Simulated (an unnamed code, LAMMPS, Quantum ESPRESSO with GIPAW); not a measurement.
# Si4B6Ca2O19: predicting 43Ca, 29Si and 17O parameters site by site

The model is a borosilicate glass of 31 atoms, Si4B6Ca2O19, relaxed by DFT.

```
Si B Ca O
1.0
     7.63014   -0.03020    0.36340
    -0.03020    7.13434    0.01147
     0.36340    0.01147    7.56787
Si B Ca O
4 6 2 19
Direct
  0.54142 0.74967 0.56655
  0.60753 0.67207 0.18061
  0.05097 0.01779 0.76221
  0.71423 0.03343 0.02550
  0.41120 0.05294 0.80960
  0.03762 0.55492 0.31864
  0.10677 0.22833 0.41874
  0.67510 0.31117 0.30982
  0.92490 0.75146 0.57466
  0.49656 0.35444 0.61091
  0.28623 0.35777 0.03178
  0.24283 0.85655 0.16929
  0.45280 0.61708 0.06430
  0.19888 0.16303 0.27193
  0.59432 0.26493 0.47425
  0.51074 0.78866 0.35646
  0.51103 0.04426 0.97018
  0.01977 0.40018 0.43122
  0.44664 0.91445 0.67962
  0.75452 0.81862 0.08527
  0.02157 0.79755 0.71312
  0.72403 0.16823 0.19702
  0.42415 0.25141 0.75189
  0.70930 0.49304 0.25627
  0.87181 0.09691 0.87515
  0.74709 0.73943 0.60371
  0.45728 0.54246 0.61742
  0.21575 0.03518 0.88920
  0.09931 0.56567 0.14879
  0.09099 0.13035 0.57938
  0.01005 0.72933 0.40656
```

Atoms are numbered through the whole cell, in this order.

```
atom       surroundings         further  mean bond (Å)  bridge angle (°)
 Si1                 Q4  next 3 B, 1 Si          1.628               147
 Si2                 Q3  next 1 B, 2 Si          1.637               130
 Si3                 Q4  next 3 B, 1 Si          1.636               139
 Si4                 Q4  next 2 B, 2 Si          1.637               141
Ca11              Ca[6]               -          2.443                 -
Ca12              Ca[7]               -          2.514                 -
 O13  non-bridging Si-O       near 2 Ca          1.588                 -
 O14   non-bridging B-O       near 2 Ca          1.345                 -
 O15     bridging B-O-B               -          1.377               137
 O16   bridging Si-O-Si       near 1 Ca          1.670               126
 O17    bridging B-O-Si       near 2 Ca          1.573               141
 O18     bridging B-O-B               -          1.395               130
 O19    bridging B-O-Si               -          1.500               161
 O20   bridging Si-O-Si               -          1.640               125
 O21    bridging B-O-Si               -          1.506               120
 O22    bridging B-O-Si               -          1.495               156
 O23     bridging B-O-B       near 1 Ca          1.423               139
 O24    bridging B-O-Si               -          1.503               140
 O25   bridging Si-O-Si               -          1.642               142
 O26    bridging B-O-Si               -          1.491               160
 O27    bridging B-O-Si               -          1.507               142
 O28    bridging B-O-Si       near 2 Ca          1.610               122
 O29   non-bridging B-O       near 2 Ca          1.329                 -
 O30    bridging B-O-Si               -          1.499               174
 O31     bridging B-O-B       near 1 Ca          1.402               125
```

Estimate the calculated NMR parameters of the sites listed (PBE; shieldings by GIPAW, field gradients by a separate PAW run).

Reference lines, from the same functional and files: 29Si: δ = (307.6 − σ) / 1.246, zero at TMS, fitted to 11 measured sites in Al2Si2O5(OH)4, Al2SiO5, BaSiO3, Li2Si2O5, LiAlSi2O6, Mg3Si4O10(OH)2, Na2Si2O5, SiO2 and SrLi2SiO4 and others, with a scatter of 1.4 ppm (standard error over the points kept). Those crystals were relaxed in atoms and cell by the unnamed code on the PAW set used for this model (soft_1). The σ that goes into the line is σ_iso plus the shape term of a spherical sample, 7.1 ppm here. No line is used for 43Ca: fewer than four measured compounds were at hand. The silicon line rests on four-coordinate oxides alone. Of the shifts, some of 29Si (fitted from -108.5 to -68 ppm) lie beyond the fitted range, where the error can exceed the scatter.

σ_iso holds no macroscopic shape term. C_Q is for 43Ca and 17O.

```
atom  σ_iso (ppm)  span (ppm)  δ_iso (ppm)  C_Q (MHz)   η_Q
 Si1        441.7        51.0       -113.3          -     -
 Si2        415.6       100.8        -92.4          -     -
 Si3        431.9        17.1       -105.5          -     -
 Si4        430.2        17.0       -104.1          -     -
Ca11         1075         110            -      -6.41  0.32
Ca12         1111         116            -       5.50  0.36
 O13        116.0        81.7            -      -2.65  0.64
 O14         88.7       143.4            -       3.99  0.63
 O15        155.4       207.3            -      -6.48  0.73
 O16        182.7        64.5            -      -4.93  0.76
 O17        183.1        66.1            -      -6.40  0.47
 O18        153.0       158.8            -      -5.95  0.62
 O19        216.9        58.6            -      -7.66  0.08
 O20        192.7        64.6            -      -5.35  0.53
 O21        166.1       140.0            -       6.21  0.82
 O22        177.7       129.8            -      -6.95  0.66
 O23        138.0       133.2            -      -6.20  0.07
 O24        170.0       151.5            -      -6.32  0.75
 O25        207.0        82.5            -      -6.30  0.14
 O26        171.9       129.1            -      -6.72  0.54
 O27        186.0       112.4            -      -6.56  0.43
 O28        166.7        45.5            -      -5.36  0.56
 O29         50.7       205.1            -       3.37  0.71
 O30        191.8        97.8            -      -7.24  0.48
 O31        146.6        71.5            -      -5.64  0.74
```

The mean 29Si shift falls with the number of bridging anions, by 15 ppm per bridge from Q3 to Q4, the order on which Qn assignments rest, though the sites also differ in their next neighbours, which move the shift too. Non-bridging oxygens have smaller couplings than bridging ones (mean P_Q 3.6 against 6.6 MHz), as their bonds to the modifiers are more ionic. A cell this small, quenched at 20 K/ps, samples local units but gives no reliable shares of them. Strain and the lack of motion tend to raise the couplings of tetrahedral and modifier sites above measured ones. In tests on four oxide crystals this set-up gave field gradients 4 to 9 % above those of a second PAW code at oxygen, and 6 % below at Al in corundum. Semilocal functionals place the empty d states of Ca too low, which deshields neighbouring O and F too much. The k mesh (2×2×2, shifted) is coarse and was not converged for this cell.

Measured cost of this study's runs, whether or not they are used above (PBE, Ca2Si4B6O19, 31 atoms, k-mesh 2×2×2), on shared hosts:

| program | run | cutoff | hardware | wall time |
| --- | --- | --- | --- | --- |
| unnamed code | SCF and fields at the nuclei | 420 eV | 4 threads of Arm Neoverse V1 | 14 s |

Each time is that of one step. Some steps read the files of earlier runs, which need not all be listed here.

[Logs are printed without paths, hosts, clocks, repeated set-up lines and the standing remarks that a program may print on its own settings, such as how far it seeks lower states.]

[Hosts, paths, dates, database ids (printed as entryN), source tags and the programs' standing remarks are cut or masked in the printed files.]

[Where a shifted k mesh is named, it is that of the shielding runs; field gradients and relaxations by the unnamed code can have run on the unshifted mesh.]

[This study's Quantum ESPRESSO runs used a patched development version (8.0dev).]
